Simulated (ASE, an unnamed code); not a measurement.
# A ladder of settings on 1/2<111> screw dislocation dipole in a Li-W solid solution (120 atoms)

One fixed geometry of 1/2<111> screw dislocation dipole in a Li-W solid solution (120 atoms) is solved on a ladder of settings. A setting counts as converged where the r.m.s. difference of forces stays under 1 % of the r.m.s. force.

Main program and level: unnamed code; Kohn-Sham DFT, PBE, PAW (set soft_2), plane waves.

This is a report of a sequence of runs, with most program output left out.

## (1) Set-up

The cell holds 120 atoms: 76 Li and 44 W. Its edges and angles: a = 33.139 Å, b = 23.961 Å, c = 2.929 Å, α = 93.5°, β = 90.0°, γ = 90.0°. It derives from Li and W. Bcc Li lattice (a = 3.3822 Å, the value set for the mixture), x, y, z along [11-2], [-110], [111], 4 x 5 x 1 period; two opposite 1/2<111> screw dislocations along z, half a cell apart on one glide plane, laid by the isotropic elastic field summed over images, cell tilted by half the Burgers vector; 44 of 120 Li sites given to W at random (lattice constant by Vegard's rule between Li and W); not relaxed, displaced by a Gaussian of 0.02 Å.

What the set-up can't give: The cell is under 6 Å thick along one periodic direction, so every atom has periodic images of itself close by, which move with it. The host structure and its lattice constant were typed by rule, without a check against the phase diagram. Spin–orbit coupling is left out, which matters for the levels of the heavy elements.

## (2) Plane-wave single point

This run is the reference for what follows, at a cutoff of 420 eV.

The input, input.yaml:

```yaml
crystal:
  lattice:
    - [33.13866, 0.0, 0.0]
    - [0.0, 23.91577, -1.46455]
    - [0.0, 0.0, 2.92907]
  atoms:
    - { symbol: Li, position: [0.87598, 0.09949, 0.17672] }
    - { symbol: Li, position: [0.95769, 0.10072, 0.49852] }
    - { symbol: Li, position: [0.75105, 0.99936, 0.12325] }
    - { symbol: Li, position: [0.83318, 0.00122, 0.45803] }
    - { symbol: Li, position: [0.91647, 0.99968, 0.82664] }
    - { symbol: W, position: [0.87434, 0.29986, 0.23982] }
    - { symbol: W, position: [0.95836, 0.30049, 0.54764] }
    - { symbol: W, position: [0.75069, 0.20075, 0.2437] }
    - { symbol: W, position: [0.83388, 0.19943, 0.55527] }
    - { symbol: Li, position: [0.9161, 0.19978, 0.87891] }
    - { symbol: Li, position: [0.62458, 0.09967, 0.17581] }
    - { symbol: Li, position: [0.70782, 0.09944, 0.51362] }
    - { symbol: Li, position: [0.79099, 0.1002, 0.85872] }
    - { symbol: W, position: [0.50045, 0.99984, 0.09489] }
    - { symbol: W, position: [0.58288, 0.00142, 0.43501] }
    - { symbol: Li, position: [0.66628, 0.00016, 0.78879] }
    - { symbol: W, position: [0.87507, 0.50052, 0.25832] }
    - { symbol: W, position: [0.95812, 0.49904, 0.54384] }
    - { symbol: Li, position: [0.74987, 0.40049, 0.37739] }
    - { symbol: W, position: [0.8339, 0.40024, 0.63676] }
    - { symbol: W, position: [0.91621, 0.40105, 0.91298] }
    - { symbol: W, position: [0.62482, 0.30041, 0.34088] }
    - { symbol: W, position: [0.70902, 0.30127, 0.66753] }
    - { symbol: W, position: [0.79082, 0.29879, 0.94532] }
    - { symbol: W, position: [0.5001, 0.20073, 0.26284] }
    - { symbol: Li, position: [0.58211, 0.19974, 0.59959] }
    - { symbol: Li, position: [0.66681, 0.20064, 0.9191] }
    - { symbol: Li, position: [0.37488, 0.10016, 0.18352] }
    - { symbol: Li, position: [0.45845, 0.1001, 0.50947] }
    - { symbol: W, position: [0.54189, 0.1001, 0.8551] }
    - { symbol: W, position: [0.25072, 0.00015, 0.13743] }
    - { symbol: Li, position: [0.33295, 0.00035, 0.4572] }
    - { symbol: Li, position: [0.41646, 4.0e-05, 0.77136] }
    - { symbol: Li, position: [0.87542, 0.69963, 0.11301] }
    - { symbol: W, position: [0.95858, 0.7005, 0.47361] }
    - { symbol: Li, position: [0.7501, 0.60062, 0.67442] }
    - { symbol: Li, position: [0.83317, 0.60003, 0.50426] }
    - { symbol: Li, position: [0.91686, 0.60071, 0.84157] }
    - { symbol: Li, position: [0.62521, 0.4989, 0.54893] }
    - { symbol: Li, position: [0.70736, 0.50094, 0.84933] }
    - { symbol: Li, position: [0.79165, 0.49935, 0.06519] }
    - { symbol: Li, position: [0.50119, 0.39845, 0.45012] }
    - { symbol: Li, position: [0.58432, 0.40028, 0.76887] }
    - { symbol: W, position: [0.66719, 0.39985, 0.0852] }
    - { symbol: W, position: [0.37426, 0.30046, 0.32084] }
    - { symbol: W, position: [0.45796, 0.30044, 0.66524] }
    - { symbol: Li, position: [0.54215, 0.30004, 0.01336] }
    - { symbol: W, position: [0.24994, 0.20073, 0.22674] }
    - { symbol: W, position: [0.33365, 0.20012, 0.57201] }
    - { symbol: Li, position: [0.41704, 0.20019, 0.92383] }
    - { symbol: Li, position: [0.12481, 0.09796, 0.18658] }
    - { symbol: Li, position: [0.20965, 0.10037, 0.51339] }
    - { symbol: W, position: [0.29158, 0.0999, 0.84734] }
    - { symbol: Li, position: [0.99932, 0.99957, 0.15309] }
    - { symbol: W, position: [0.08348, 0.99975, 0.49719] }
    - { symbol: W, position: [0.16656, 0.00082, 0.82211] }
    - { symbol: Li, position: [0.87632, 0.89841, 0.10983] }
    - { symbol: Li, position: [0.95888, 0.90211, 0.47203] }
    - { symbol: Li, position: [0.75003, 0.79981, 0.99857] }
    - { symbol: Li, position: [0.83316, 0.80057, 0.3951] }
    - { symbol: W, position: [0.9159, 0.80026, 0.78885] }
    - { symbol: Li, position: [0.62578, 0.69991, 0.80702] }
    - { symbol: Li, position: [0.70867, 0.7002, 0.18366] }
    - { symbol: W, position: [0.79162, 0.70097, 0.64049] }
    - { symbol: W, position: [0.50115, 0.60093, 0.68547] }
    - { symbol: Li, position: [0.58235, 0.6005, 0.01697] }
    - { symbol: Li, position: [0.66716, 0.60087, 0.34489] }
    - { symbol: Li, position: [0.3755, 0.49953, 0.51809] }
    - { symbol: Li, position: [0.45753, 0.49853, 0.86895] }
    - { symbol: Li, position: [0.54113, 0.49906, 0.23702] }
    - { symbol: Li, position: [0.2498, 0.39888, 0.29666] }
    - { symbol: Li, position: [0.33298, 0.39897, 0.70257] }
    - { symbol: Li, position: [0.41704, 0.39964, 0.09484] }
    - { symbol: W, position: [0.12508, 0.30135, 0.22397] }
    - { symbol: Li, position: [0.20927, 0.30009, 0.56749] }
    - { symbol: Li, position: [0.29314, 0.29954, 0.94346] }
    - { symbol: Li, position: [0.99958, 0.19983, 0.20229] }
    - { symbol: Li, position: [0.08346, 0.20055, 0.5462] }
    [... 36 atom lines left out ...]
    - { symbol: Li, position: [0.2914, 0.90027, 0.74858] }
    - { symbol: Li, position: [1.0e-05, 0.79986, 0.14107] }
    - { symbol: Li, position: [0.08361, 0.79902, 0.48316] }
    - { symbol: W, position: [0.16722, 0.79984, 0.79464] }
    - { symbol: W, position: [0.04124, 0.69955, 0.82484] }
    - { symbol: Li, position: [0.04155, 0.89962, 0.80967] }
kpoints:
  mp_grid: { grid: [1, 1, 7] }
hamiltonian:
  xc: pbe
scf:
  occupations: { method: fermi_dirac, width: 0.1 }
output:
  forces: true
  stress: true
  populations: true
  dos:
    method: { smearing: { sigma: 0.08 } }
    de: 0.1
    projected: { site_lists: { Li: [Li], W: [W] } }
  eigenvalues: true
  write_density: true
  write_potential: true
  volumetric_format: npy
  elf: true
```

Launch:

```sh
dft run input.yaml --threads 4 --pin off --max-ram 8192MiB --backend cpu --events-out ev --progress --plain --runs-dir out
```

Wall time 13 min (4 threads of Arm Neoverse V2, shared host); peak memory 6.9 GiB; 51 min of CPU time.

The program notes that it cut back its work space to fit the memory limit.

Read from the output:

| Quantity | Value |
| --- | --- |
| free energy | -472411.8053 eV |
| free energy per atom | -3936.7650 eV/atom |
| SCF cycles | 10 |
| pressure | -14.32 GPa |
| r.m.s. force component | 0.781 eV/Å |
| longest force | 3.369 eV/Å |
| Fermi energy | 6.888 eV |
| levels partly filled by over 2 per cent | 147 |
| spilling of the projection | 0.01694 |

The r.m.s. force component of 0.78 eV/Å and the pressure of -14 GPa set the scale for the differences below.

## (3) Support functions low

The cell is solved in localised support functions. The level low gives here a grid of 144×108×18 points and a radius of 4.02 Å.

This step: Kohn-Sham DFT, PBE, PAW (set soft_2), localised support functions (low) (unnamed code).

input.yaml, the sections that differ from step 2:

```yaml
scf:
  occupations: { method: fermi_dirac, width: 0.1 }
  eigensolver: { kind: { support_functions: { accuracy: low } } }
  max_iter: 150
output:
  forces: true
  stress: true
# crystal, kpoints, hamiltonian: as in step 2
```

The job ended after 3.1 min (4 threads; peak memory 4.6 GiB).

The program notes that the band table was not solved further than the SCF left it and it switched symmetry off.

Keys that differ from the reference: support_functions.accuracy = "low" and scf.max_iter = 150.

Forces differ from the reference by 0.44 meV/Å r.m.s., 0.057 % of their size, well within a tolerance of 1 %; the energy by -0.40 meV/atom.

## (4) Γ point alone

Dropping to Γ tests how far the cell itself samples the zone.

This step: Kohn-Sham DFT, PBE, PAW (set soft_2), plane waves (unnamed code).

input.yaml, the sections that differ from step 3:

```yaml
kpoints:
  mp_grid: { grid: [1, 1, 1] }
scf:
  occupations: { method: fermi_dirac, width: 0.1 }
output:
  forces: true
  stress: true
  populations: true
  dos:
    method: { smearing: { sigma: 0.15 } }
    de: 0.1
    projected: { site_lists: { Li: [Li], W: [W] } }
  eigenvalues: true
# crystal, hamiltonian: as in step 3
```

Wall time 56 s (4 threads); peak memory 3.5 GiB; 3.7 min of CPU time.

Forces differ from the reference by 753 meV/Å r.m.s., 96 % of their size, far over a tolerance of 1 %; the energy by -1153 meV/atom and the pressure by -1.2 GPa. The setting is coarser than the default on purpose.

## (5) Cutoff 300 eV

A lower cutoff means fewer plane waves; the question is what that does to the forces. It goes from 420 to 300 eV.

input.yaml, as its differences from that of step 4:

```diff
@@ -8,3 +8,3 @@
 kpoints:
-  mp_grid: { grid: [1, 1, 1] }
+  mp_grid: { grid: [1, 1, 7] }
 hamiltonian:
@@ -22 +22,3 @@
   eigenvalues: true
+basis:
+  ecutwfc: "300 eV"
```

The job ended after 5.3 min (4 threads; peak memory 5 GiB; 20 min of CPU time).

The program notes that the cutoff lies under the one recommended for these potentials.

Forces differ from the reference by 1.3 meV/Å r.m.s., 0.16 % of their size, well within a tolerance of 1 %; the energy by +17 meV/atom. The setting is coarser than the default on purpose.

## (6) All settings compared

Differences are against the plane-wave reference (Kohn-Sham DFT, PBE, PAW (set soft_2), plane waves), whose r.m.s. force component is 0.781 eV/Å. Energies are set beside the reference only for runs with its functional, potentials and electron count. The program adds a Pulay correction for the finite basis to its stress, so pressure follows the cutoff otherwise than in a code without one. Times are for 4 threads of Arm Neoverse V2, shared host. The reference's time includes the DOS, ELF and grids, which some other runs skip.

```
                  run  Δ force, r.m.s. (meV/Å)  share of r.m.s. force (%)  Δ energy (meV/atom)  Δ pressure (GPa)  cycles     time  host memory (GiB)
            reference                        -                          -                    -                 -      10   13 min                6.9
support functions low                    0.443                     0.0567               -0.404            0.0034       9  3.1 min                4.6
        Γ point alone                      753                       96.4                -1153             -1.16      11     56 s                3.5
        cutoff 300 eV                     1.27                      0.163                 16.9           -0.0059      10  5.3 min                5.0
```

## (7) The reference in detail

The comparisons rest on this run, so its electronic structure is set out here.

Length of the force by element:

```
element  coordination  atoms  mean length of the force (eV/Å)  spread   least   most
     Li           all     76                            0.283   0.141  0.0117  0.544
      W           all     44                             2.00   0.910   0.199   3.37
```

States in the cell by windows of 1 eV, zero at the Fermi level; the larger projections on atomic orbitals stand beside the total:

```
from (eV)  to (eV)  total   W d  Li s   W s
      -14       -8    0.0   0.0   0.0   0.0
       -8       -7    0.3   0.0   0.0   0.2
       -7       -6    2.9   0.1   0.4   2.4
       -6       -5    7.9   0.6   1.5   5.8
       -5       -4   16.1   3.4   2.9   9.6
       -4       -3   31.9  15.1   5.0  11.3
       -3       -2   66.4  43.4  14.7   7.0
       -2       -1  113.8  86.8  18.7   4.5
       -1        0  104.2  73.5  14.9   5.7
        0        1   85.2  54.9  10.3   3.3
        1        2   83.2  61.6   7.6   2.7
```

The curve was stored every 0.10 eV, coarse against its broadening of 0.08 eV, so these counts are rough.

The stored curve holds about 344 of the 844 electrons; the rest, give or take the few that broadening carries across the Fermi level, lie in deeper levels below its range.

The levels nearest the highest filled one (over half full), pooled over k-points and spins:

```
level less the highest filled one (eV)  occupation
                               -0.0318        1.19
                               -0.0267        1.17
                               -0.0188        1.13
                               -0.0117        1.09
                               -0.0078        1.07
                                     0        1.03
                                0.0069       0.998
                                0.0109       0.978
                                0.0119       0.973
                                0.0149       0.958
                                0.0169       0.948
                                0.0304       0.881
```

Electrostatic potential energy in the ab plane at fractional z = 0.513, with atoms of Li and W within 0.2 Å of it. With pseudopotentials it is smooth inside the atoms' cores, unlike the true potential.

Values in eV, 13 rows by 16 columns, each cell a mean:
```
  8   7   2  -6  -5   8   8   8   7   9   9   6   2   8   8   7
  4   4 -18  -4   9   8   9   4  -1   8   6   5   9   9   9   7
  9   9   9   6   7   9  -4   2   9   9   9   5  -5   8  -2  -6
  6   9  -5   4   8   7   8   8   8   8 -12 -11   8   9   9  -2
  4  -2   3   8   9   8   6   7   8   6  -2  -2   4   9   9   5
 -2 -14   5   9   9   8   2   5   8   0   7   5  -5   6   8   8
  8   9   6   8   5 -10   7   9   8   9   9   9   7 -12  -1  -4
  4  -7   7   7   6   9   7   8   9  -2   6  -5 -20   2   7   6
 -3   6   9   9   3  -8   5   0  -7   6   8   5  -1  -2   5   2
 -6   6   9   9   2 -10   5  -2 -10   4   7   6   2  -2   5   1
  1 -12   7   0  -2   9   9   9   6  -9   3  -8 -25  -1   9   8
 -1   8   1   6   9   7   9   1  -7   8   8   8   9   7   8   6
  8   7   7  -9 -11   7   8   7   8   8   9   5  -3   8   8   8
```
Columns run along a (16.0 Å, from fractional 0.47 to 0.95 of the cell; values clipped at the 3rd and 97th percentile), rows up along b (24.0 Å). Atoms in or near the plane, at fractional coordinates: Li at (0.83, 0.00), W at (0.83, 0.20), Li at (0.71, 0.10), Li at (0.83, 0.60), Li at (0.63, 0.50), Li at (0.50, 0.40), Li at (0.54, 0.70).

ELF in the ab plane at fractional z = 0.513, with atoms of Li and W within 0.2 Å of it. It is the smooth field of the valence electrons, not physical close to the nuclei.

Ten even steps from '0' (0.31 × 1e-1) to '9' (9.23 × 1e-1), each cell a mean:
```
55443343345542344211235655456652133125642224
12443233333334444554211125664323456554455531
20222467622444445564015203641000256543345520
34554322222344555444322346665433223456543333
44223454200002430265014554455641055024323432
55544344432334542121135555554443211134322333
23343034214664223566422245323554223432344434
33343035303542012566421245324665334532234325
33333234555555665322345533223443222233344444
23677423554456651022025201300330298203321012
43233234555555443222357653223443222344334443
34554200124311551144321256765434542234423545
23555322245411341356532245554444554333213434
41122257642123445444555421112332244423333344
30376014300002444333445302410323666623432233
33333334444322333343323222334543333333223443
64224432354225765233366632454333342134323435
43344444344323332344234433443333433333224533
32333223202312444333444323322343455533443333
32343234214510344222344223322443655632332113
22333333333333234554222234434443223334456642
70133233223542102552069601442112455421135520
22333322334333344565322234555544433445567753
54332343256563233100256764346651165115653223
```
Columns run along a (16.0 Å, from fractional 0.47 to 0.95 of the cell), rows up along b (24.0 Å). Atoms in or near the plane, at fractional coordinates: Li at (0.83, 0.00), W at (0.83, 0.20), Li at (0.71, 0.10), Li at (0.83, 0.60), Li at (0.63, 0.50), Li at (0.50, 0.40), Li at (0.54, 0.70).

Within 0.4 eV of the Fermi level the largest share is W d (77 % of the projected weight).

## (8) Structure statistics

Bonds and neighbours are counted at the geometry of the runs.

Density 6.16 g/cm³, 19.34 Å³ an atom.

g(r), total and by pair (bins of 0.1 Å):

```
r (Å)  total  Li-Li  Li-W    W-W
 2.65   0.00   0.00  0.00   0.00
 2.75   0.20   0.08  0.29   0.25
 2.85   3.16   2.97  3.09   3.97
 2.95   9.72  12.60  5.28  16.40
 3.05   1.22   1.24  1.14   1.45
 3.15   0.33   0.13  0.61   0.00
 3.25   1.21   1.27  1.14   1.26
 3.35   3.49   3.86  3.19   3.40
 3.45   2.31   2.21  2.04   3.55
 3.55   0.53   0.81  0.31   0.46
 3.65   0.16   0.14  0.13   0.29
 3.75   0.02   0.00  0.04   0.00
 3.85   0.07   0.00  0.11   0.13
 3.95   0.00   0.00  0.00   0.00
 4.05   0.00   0.00  0.00   0.00
 4.15   0.01   0.00  0.03   0.00
 4.25   0.04   0.00  0.06   0.11
 4.35   0.03   0.03  0.03   0.00
 4.45   0.08   0.03  0.08   0.19
 4.55   0.23   0.37  0.16   0.09
 4.65   0.70   0.71  0.64   0.88
 4.75   3.77   3.52  4.12   3.28
 4.85   2.51   2.54  2.43   2.69
 4.95   0.47   0.55  0.45   0.31
 5.05   0.21   0.20  0.20   0.30
 5.15   0.12   0.10  0.15   0.07
 5.25   0.19   0.12  0.32   0.00
 5.35   0.47   0.49  0.44   0.53
 5.45   1.22   1.31  1.26   0.83
 5.55   3.72   3.40  4.01   3.71
 5.65   3.84   3.69  4.04   3.59
 5.75   2.11   2.37  1.91   2.03
 5.85   2.38   2.81  1.54   4.00
 5.95   0.78   0.80  0.81   0.65
 6.05   0.31   0.32  0.30   0.32
 6.15   0.07   0.07  0.06   0.10
 6.25   0.12   0.15  0.10   0.10
 6.35   0.05   0.05  0.06   0.05
 6.45   0.10   0.08  0.12   0.14
 6.55   0.26   0.25  0.26   0.31
 6.65   0.34   0.33  0.31   0.43
 6.75   0.59   0.60  0.62   0.46
 6.85   0.39   0.26  0.49   0.45
 6.95   0.25   0.30  0.18   0.32
```

Local excerpt of 15 atoms (numbers count through the whole input) about W22, which bears the longest force; x, y, z are measured from there.

```
atom      x      y      z  distance (Å)     Fx     Fy  Fz (eV/Å)
 W22   0.00   0.00   0.00          0.00   2.72   1.96      -0.30
Li47  -2.74  -0.01  -0.96          2.90  -0.08  -0.20      -0.15
 W44   1.40   2.38  -0.89          2.90  -0.61  -3.13       0.33
 W22   0.00   0.00  -2.93          2.93   2.72   1.96      -0.30
 W22   0.00   0.00   2.93          2.93   2.72   1.96      -0.30
Li26  -1.42  -2.41   0.91          2.94  -0.18   0.15       0.10
 W23   2.79   0.02   0.96          2.95  -0.36  -0.06      -0.26
Li43  -1.34   2.39   1.11          2.96   0.32  -0.25      -0.01
Li27   1.39  -2.39  -1.09          2.97   0.18   0.35      -0.06
Li43  -1.34   2.39  -1.82          3.29   0.32  -0.25      -0.01
Li27   1.39  -2.39   1.84          3.32   0.18   0.35      -0.06
Li47  -2.74  -0.01   1.97          3.37  -0.08  -0.20      -0.15
 W23   2.79   0.02  -1.97          3.42  -0.36  -0.06      -0.26
 W44   1.40   2.38   2.03          3.43  -0.61  -3.13       0.33
Li26  -1.42  -2.41  -2.02          3.45  -0.18   0.15       0.10
```

## (9) Summary of results

- free energy per atom: -3936.7650 eV/atom
- density: 6.163 g/cm³
- pressure: -14.32 GPa
- r.m.s. force component: 0.781 eV/Å
- wall time of the 4 DFT runs: 22 min

No finished run tests a higher cutoff or a denser k-mesh on its own, so convergence there is open, and in a cell without a clear gap sampling can be the largest error. Of the numerical variants, support functions low (0.057 %) and cutoff 300 eV (0.16 %) stay within 1 % of the reference; Γ point alone (96 %) lies over 1 %. Differences between support functions and plane waves include what basis error the plane-wave run still has.

147 levels are partly filled, by over 2 % (on the run's k-points), as in a metal.

Caveats: The geometry was built by rule, was displaced at random and isn't relaxed at this level: its force components are 0.78 eV/Å r.m.s. The stress is far from hydrostatic: its diagonal is -11.0, -11.4, -20.5 GPa, compression counted positive. The pressure of -14 GPa says that the cell would shrink at this level of theory.

[Logs are printed without paths, hosts, clocks, repeated set-up lines and the standing remarks that a program may print on its own settings, such as how far it seeks lower states.]

[Hosts, paths, dates, database ids (printed as entryN), source tags and the programs' standing remarks are cut or masked in the printed files.]
